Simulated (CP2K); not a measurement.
# Core excitations of 2-formylthiophene, part 2 of 2

Aim: the absorption lines of gas-phase 2-formylthiophene (O K edge), atom by atom, and how they depend on functional, basis and the core-level correction.

CP2K 2026.2; core excitations of 2-formylthiophene by linear-response TDDFT with core-valence separation.

So far. Step 4 (GW2X correction, O K edge): Against PBEh(45%) in aug-cc-pVDZ, the leading line moves by +4.54 eV, to 530.67 eV. Step 5 (Another functional, O K edge): Against PBEh(45%) in aug-cc-pVDZ, the leading line moves by -7.81 eV, to 518.32 eV; the strength of O1's goes from 0.0411 to 0.0317. The next line of O1 over the strength cut lies 3.53 eV higher, against 5.30.

### Step 6. GW2X on another functional, O K edge

Level of this step: core excitations by linear-response TDDFT with core-valence separation, all-electron GAPW, PBE0, GW2X correction of the core level (CP2K).

Changed: functional from PBEh(45%) to PBE0 and GW2X switched on. The orbitals of the earlier run with this functional and basis are copied in, so most of the SCF is skipped.

run.inp reads:

```
&GLOBAL
  PROJECT mol
  RUN_TYPE ENERGY
  PRINT_LEVEL LOW
  PREFERRED_DIAG_LIBRARY SCALAPACK
&END GLOBAL
&FORCE_EVAL
  &DFT
    BASIS_SET_FILE_NAME EMSL_BASIS_SETS
    POTENTIAL_FILE_NAME POTENTIAL
    AUTO_BASIS RI_XAS MEDIUM
    CHARGE 0
    &MGRID
      CUTOFF 300
      REL_CUTOFF 50
      NGRIDS 5
    &END MGRID
    &QS
      METHOD GAPW
    &END QS
    &POISSON
      PERIODIC NONE
      PSOLVER WAVELET
    &END POISSON
    &SCF
      SCF_GUESS RESTART
      EPS_SCF 1.0E-07
      MAX_SCF 60
    &END SCF
    &XC
      &XC_FUNCTIONAL
        &HYB_GGA_XC_PBEH
        &END HYB_GGA_XC_PBEH
      &END XC_FUNCTIONAL
      &HF
        FRACTION 0.25
        &MEMORY
          MAX_MEMORY 4800
        &END MEMORY
      &END HF
    &END XC
    &XAS_TDP
      &DONOR_STATES
        DEFINE_EXCITED BY_INDEX
        ATOM_LIST 1
        STATE_TYPES 1s
        N_SEARCH 11
        LOCALIZE
      &END DONOR_STATES
      TAMM_DANCOFF T
      N_EXCITED 30
      GRID O 150 200
      &KERNEL
        RI_REGION 3
        &XC_FUNCTIONAL
          &HYB_GGA_XC_PBEH
          &END HYB_GGA_XC_PBEH
        &END XC_FUNCTIONAL
        &EXACT_EXCHANGE
          FRACTION 0.25
        &END EXACT_EXCHANGE
      &END KERNEL
      &GW2X
      &END GW2X
    &END XAS_TDP
    &LOCALIZE
    &END LOCALIZE
  &END DFT
  &SUBSYS
    &CELL
      ABC 14 14 14
      PERIODIC NONE
    &END CELL
    &TOPOLOGY
      &CENTER_COORDINATES
      &END CENTER_COORDINATES
    &END TOPOLOGY
    &COORD
      O     2.868112    1.047159    0.556888
      C     2.150984    0.165534    0.083989
      C     0.696489    0.170204    0.098831
      C    -0.152006   -0.792734   -0.434070
      C    -1.518285   -0.476189   -0.257932
      C    -1.687797    0.725269    0.406032
      S    -0.201052    1.467576    0.816464
      H     2.595412   -0.732291   -0.411750
      H     0.217948   -1.688250   -0.930778
      H    -2.345491   -1.093448   -0.600798
      H    -2.624315    1.207172    0.673124
    &END COORD
    &KIND O
      BASIS_SET aug-cc-pVDZ
      POTENTIAL ALL
    &END KIND
    &KIND C
      BASIS_SET aug-cc-pVDZ
      POTENTIAL ALL
    &END KIND
    &KIND S
      BASIS_SET aug-cc-pVDZ
      POTENTIAL ALL
    &END KIND
    &KIND H
      BASIS_SET aug-cc-pVDZ
      POTENTIAL ALL
    &END KIND
  &END SUBSYS
&END FORCE_EVAL
```

The run is started by

```console
$ OMP_NUM_THREADS=2 cp2k.psmp -i run.inp -o run.out
```

Numbers of over 12 decimals in the logs are rounded to 6 here.

What it wrote:

```text
 [... SCF ...]
 Total energy:                                              -665.928325
 [...]
  # Start of calculations for donor state of type 1s for atom   1 of kind O
    The following localized MO(s) have been associated with the donor state(s)
    based on the overlap with the components of a minimal STO basis:
                                             Spin   MO index     overlap(sum)
                                                1          2          0.99542
[...]
4                        0.000469
      Final GW2X shift for this donor MO (eV):  14.265978
    Calculations done:
    First singlet XAS excitation energy (eV):                532.582840
    Ionization potentials for XPS (GW2X):                    537.403905
  !===========================================================================!
  !     End of TDDFPT driven X-rays absorption spectroscopy calculations      !
  !===========================================================================!
 ENERGY| Total FORCE_EVAL ( QS ) energy [hartree]           -664.037020
```

Elapsed: 48 s, on 2 threads of Arm Neoverse N1, shared host; peak memory 2.4 GiB.

The closing ENERGY line (-664.037 Ha) differs from the SCF total energy (-665.928 Ha); it is printed after the GW2X step and isn't used here.

Against PBEh(45%) in aug-cc-pVDZ, the leading line moves by +6.45 eV, to 532.58 eV. The next line of O1 over the strength cut lies 3.53 eV higher, against 5.30.

```csv
atom,GW2X shift (eV),core ionisation energy (eV),leading line (eV),term value (eV)
O1,14.27,537.40,532.58,4.82
```

### Step 7. Another basis, O K edge

Changed: basis from aug-cc-pVDZ to aug-pc-1.

run.inp reads:

```
&GLOBAL
  PROJECT mol
  RUN_TYPE ENERGY
  PRINT_LEVEL LOW
  PREFERRED_DIAG_LIBRARY SCALAPACK
&END GLOBAL
&FORCE_EVAL
  &DFT
    BASIS_SET_FILE_NAME EMSL_BASIS_SETS
    POTENTIAL_FILE_NAME POTENTIAL
    AUTO_BASIS RI_XAS MEDIUM
    CHARGE 0
    &MGRID
      CUTOFF 300
      REL_CUTOFF 50
      NGRIDS 5
    &END MGRID
    &QS
      METHOD GAPW
    &END QS
    &POISSON
      PERIODIC NONE
      PSOLVER WAVELET
    &END POISSON
    &SCF
      SCF_GUESS ATOMIC
      EPS_SCF 1.0E-07
      MAX_SCF 60
    &END SCF
    &XC
      &XC_FUNCTIONAL
        &HYB_GGA_XC_PBEH
          _BETA 0.45
        &END HYB_GGA_XC_PBEH
      &END XC_FUNCTIONAL
      &HF
        FRACTION 0.45
        &MEMORY
          MAX_MEMORY 4800
        &END MEMORY
      &END HF
    &END XC
    &XAS_TDP
      &DONOR_STATES
        DEFINE_EXCITED BY_INDEX
        ATOM_LIST 1
        STATE_TYPES 1s
        N_SEARCH 11
        LOCALIZE
      &END DONOR_STATES
      TAMM_DANCOFF T
      N_EXCITED 30
      GRID O 150 200
      &KERNEL
        RI_REGION 3
        &XC_FUNCTIONAL
          &HYB_GGA_XC_PBEH
            _BETA 0.45
          &END HYB_GGA_XC_PBEH
        &END XC_FUNCTIONAL
        &EXACT_EXCHANGE
          FRACTION 0.45
        &END EXACT_EXCHANGE
      &END KERNEL
    &END XAS_TDP
    &LOCALIZE
    &END LOCALIZE
  &END DFT
  &SUBSYS
    &CELL
      ABC 14 14 14
      PERIODIC NONE
    &END CELL
    &TOPOLOGY
      &CENTER_COORDINATES
      &END CENTER_COORDINATES
    &END TOPOLOGY
    &COORD
      O     2.868112    1.047159    0.556888
      C     2.150984    0.165534    0.083989
      C     0.696489    0.170204    0.098831
      C    -0.152006   -0.792734   -0.434070
      C    -1.518285   -0.476189   -0.257932
      C    -1.687797    0.725269    0.406032
      S    -0.201052    1.467576    0.816464
      H     2.595412   -0.732291   -0.411750
      H     0.217948   -1.688250   -0.930778
      H    -2.345491   -1.093448   -0.600798
      H    -2.624315    1.207172    0.673124
    &END COORD
    &KIND O
      BASIS_SET aug-pc-1
      POTENTIAL ALL
    &END KIND
    &KIND C
      BASIS_SET aug-pc-1
      POTENTIAL ALL
    &END KIND
    &KIND S
      BASIS_SET aug-pc-1
      POTENTIAL ALL
    &END KIND
    &KIND H
      BASIS_SET aug-pc-1
      POTENTIAL ALL
    &END KIND
  &END SUBSYS
&END FORCE_EVAL
```

What it wrote:

```text
 [... SCF ...]
 Total energy:                                              -665.880449
 [...]
  # Start of calculations for donor state of type 1s for atom   1 of kind O
    The following localized MO(s) have been associated with the donor state(s)
    based on the overlap with the components of a minimal STO basis:
                                             Spin   MO index     overlap(sum)
                                                1          2          0.99523
    The next best overlap for spin 1 is 0.00000 for MO with index    1
    Mulliken population analysis retricted to the associated MO(s) yields:
                                                  Spin  MO index     charge
                                                     1         2      0.995
    Calculations done:
    First singlet XAS excitation energy (eV):                525.568963
  !===========================================================================!
  !     End of TDDFPT driven X-rays absorption spectroscopy calculations      !
  !===========================================================================!
 ENERGY| Total FORCE_EVAL ( QS ) energy [hartree]           -665.880449
```

Elapsed: 2.5 min, on 2 threads; peak memory 2.3 GiB; 4.3 min of CPU time.

Against PBEh(45%) in aug-cc-pVDZ, the leading line moves by -0.56 eV, to 525.57 eV.

```csv
atom,energy (eV),states,"strength, one atom"
O1 (bonded to C),525.57,1,0.0423
,530.86,1,0.0033
,531.76,1,0.0016
,532.37,1,0.0016
```

### Step 8. A changed run, O K edge

In this try the input is made faulty on purpose, to show what that does.

run.inp reads:

```
&GLOBAL
  PROJECT mol
  RUN_TYPE ENERGY
  PRINT_LEVEL LOW
  PREFERRED_DIAG_LIBRARY SCALAPACK
&END GLOBAL
&FORCE_EVAL
  &DFT
    BASIS_SET_FILE_NAME EMSL_BASIS_SETS
    POTENTIAL_FILE_NAME POTENTIAL
    AUTO_BASIS RI_XAS MEDIUM
    CHARGE 0
    &MGRID
      CUTOFF 300
      REL_CUTOFF 50
      NGRIDS 5
    &END MGRID
    &QS
      METHOD GAPW
    &END QS
    &POISSON
      PERIODIC NONE
      PSOLVER WAVELET
    &END POISSON
    &SCF
      SCF_GUESS ATOMIC
      EPS_SCF 1.0E-07
      MAX_SCF 3
    &END SCF
    &XC
      &XC_FUNCTIONAL
        &HYB_GGA_XC_PBEH
          _BETA 0.45
        &END HYB_GGA_XC_PBEH
      &END XC_FUNCTIONAL
      &HF
        FRACTION 0.45
        &MEMORY
          MAX_MEMORY 4800
        &END MEMORY
      &END HF
    &END XC
    &XAS_TDP
      &DONOR_STATES
        DEFINE_EXCITED BY_INDEX
        ATOM_LIST 1
        STATE_TYPES 1s
        N_SEARCH 11
        LOCALIZE
      &END DONOR_STATES
      TAMM_DANCOFF T
      N_EXCITED 30
      GRID O 150 200
      &KERNEL
        RI_REGION 3
        &XC_FUNCTIONAL
          &HYB_GGA_XC_PBEH
            _BETA 0.45
          &END HYB_GGA_XC_PBEH
        &END XC_FUNCTIONAL
        &EXACT_EXCHANGE
          FRACTION 0.45
        &END EXACT_EXCHANGE
      &END KERNEL
    &END XAS_TDP
    &LOCALIZE
    &END LOCALIZE
  &END DFT
  &SUBSYS
    &CELL
      ABC 14 14 14
      PERIODIC NONE
    &END CELL
    &TOPOLOGY
      &CENTER_COORDINATES
      &END CENTER_COORDINATES
    &END TOPOLOGY
    &COORD
      O     2.868112    1.047159    0.556888
      C     2.150984    0.165534    0.083989
      C     0.696489    0.170204    0.098831
      C    -0.152006   -0.792734   -0.434070
      C    -1.518285   -0.476189   -0.257932
      C    -1.687797    0.725269    0.406032
      S    -0.201052    1.467576    0.816464
      H     2.595412   -0.732291   -0.411750
      H     0.217948   -1.688250   -0.930778
      H    -2.345491   -1.093448   -0.600798
      H    -2.624315    1.207172    0.673124
    &END COORD
    &KIND O
      BASIS_SET aug-cc-pVDZ
      POTENTIAL ALL
    &END KIND
    &KIND C
      BASIS_SET aug-cc-pVDZ
      POTENTIAL ALL
    &END KIND
    &KIND S
      BASIS_SET aug-cc-pVDZ
      POTENTIAL ALL
    &END KIND
    &KIND H
      BASIS_SET aug-cc-pVDZ
      POTENTIAL ALL
    &END KIND
  &END SUBSYS
&END FORCE_EVAL
```

What it wrote:

```text
[banner, memory and clock lines left out]
 [... set-up lines ...]
 [... banner ...]
 TOTAL NUMBERS AND MAXIMUM NUMBERS
  Total number of            - Atomic kinds:                                   4
                             - Atoms:                                         11
                             - Shell sets:                                    76
                             - Shells:                                        85
                             - Primitive Cartesian functions:                154
                             - Cartesian basis functions:                    215
                             - Spherical basis functions:                    201
  Maximum angular momentum of the orbital basis functions:                     2
 SCF PARAMETERS         Density guess:                                    ATOMIC
                        max_scf:                                               3
                        max_scf_history:                                       0
                        max_diis:                                              4
                        eps_scf:                                        1.00E-07
                        eps_scf_history:                                0.00E+00
                        eps_diis:                                       1.00E-01
                        eps_eigval:                                     1.00E-05
                        level_shift [a.u.]:                             0.000000
                        Mixing method:                           DIRECT_P_MIXING
                        No outer SCF
 Extrapolation method: initial_guess
 Number of electrons:                                                         58
 Number of occupied orbitals:                                                 29
 Number of molecular orbitals:                                                29
 Number of orbital functions:                                                201
 Number of independent orbital functions:                                    201
 SCF WAVEFUNCTION OPTIMIZATION
  Step     Update method      Time    Convergence         Total energy    Change
     1 P_Mix/Diag. 0.40E+00   32.0     1.59889341      -668.0019786514 -6.68E+02
     2 P_Mix/Diag. 0.40E+00    6.1     0.94818330      -666.9520895591  1.05E+00
     3 P_Mix/Diag. 0.40E+00    6.1     0.55776231      -666.4703137370  4.82E-01
  Leaving inner SCF loop after reaching     3 steps.
  Electronic density on regular grids:        -39.9917463818       18.0082536182
  Core density on regular grids:               58.0000000000       -0.0000000000
  Hard and soft densities (Lebedev):         -269.6827796022     -251.6745258150
  Total Rho_soft + Rho1_hard - Rho1_soft      -58.0000001690
  Total charge density (r-space):              -0.0000001690
  Total Rho_soft + Rho0_soft (g-space):        -0.0000000676
  Overlap energy of the core charge distribution:               8.65348e-06
  Self energy of the core charge distribution:               -396.059241
  Core Hamiltonian energy:                                   -270.846787
  Hartree energy:                                             129.099603
  Exchange-correlation energy:                                -11.225384
  Hartree-Fock Exchange energy:                               -27.126171
  GAPW| Exc from hard and soft atomic rho1:                   -23.876978
  GAPW| local Eh = 1 center integrals:                        -66.435364
  Total energy:                                              -666.470314
 *******************************************************************************
 *   ___                                                                       *
 *  /   \                                                                      *
 * [ABORT]                                                                     *
 *  \___/     SCF run NOT converged. To continue the calculation regardless,   *
 *    |             please set the keyword IGNORE_CONVERGENCE_FAILURE.         *
 *  O/|                                                                        *
 * /| |                                                                        *
 * / \                                                            qs_scf.F:702 *
 *******************************************************************************
```

Wall time 48 s (2 threads); peak memory 2.2 GiB.

The run stopped without converging, so none of its numbers is a property of the system.

The fault put into the input: the SCF is cut at three steps.

### Step 9. The O K edge level by level

```csv
level,exact exchange (%),O1 (eV)
PBE0,25,518.32
PBEh(45%),45,526.13
PBE0 + GW2X,25,532.58
PBEh(45%) + GW2X,45,530.67
```

Leading lines.

### Step 10. Results

```
O 1s ionisation energy, PBEh(45%) + GW2X  : O1 537.58 eV
O K edge, leading lines, PBEh(45%) + GW2X : O1 530.67 eV
```

**Reading.** With GW2X the ionisation energy of O1 follows the functional less (537.40 and 537.58 eV) than the term value does (4.82 and 6.91 eV). At the O K edge the leading line of O1 moves from 518.3 eV (PBE0) to 526.1 eV (PBEh(45%)); with GW2X it lies at 532.6 eV (PBE0) and 530.7 eV (PBEh(45%)). Lines are vertical, at one geometry, with no vibrational structure. GW2X ionisation energies and lines can be off by 1 to 2 eV either way, and a good line position may hide errors that cancel. These values hold no scalar relativity, about 0.4 eV for O 1s. Rydberg lines, and the discretised continuum above threshold, depend on the basis and the box.

[Banner, clock and machine lines of the logs are left out without a mark of their own.]

[Logs are printed without paths, hosts, clocks, repeated set-up lines and the standing remarks that a program may print on its own settings, such as how far it seeks lower states.]

[Hosts, paths, dates, database ids (printed as entryN), source tags and the programs' standing remarks are cut or masked in the printed files.]
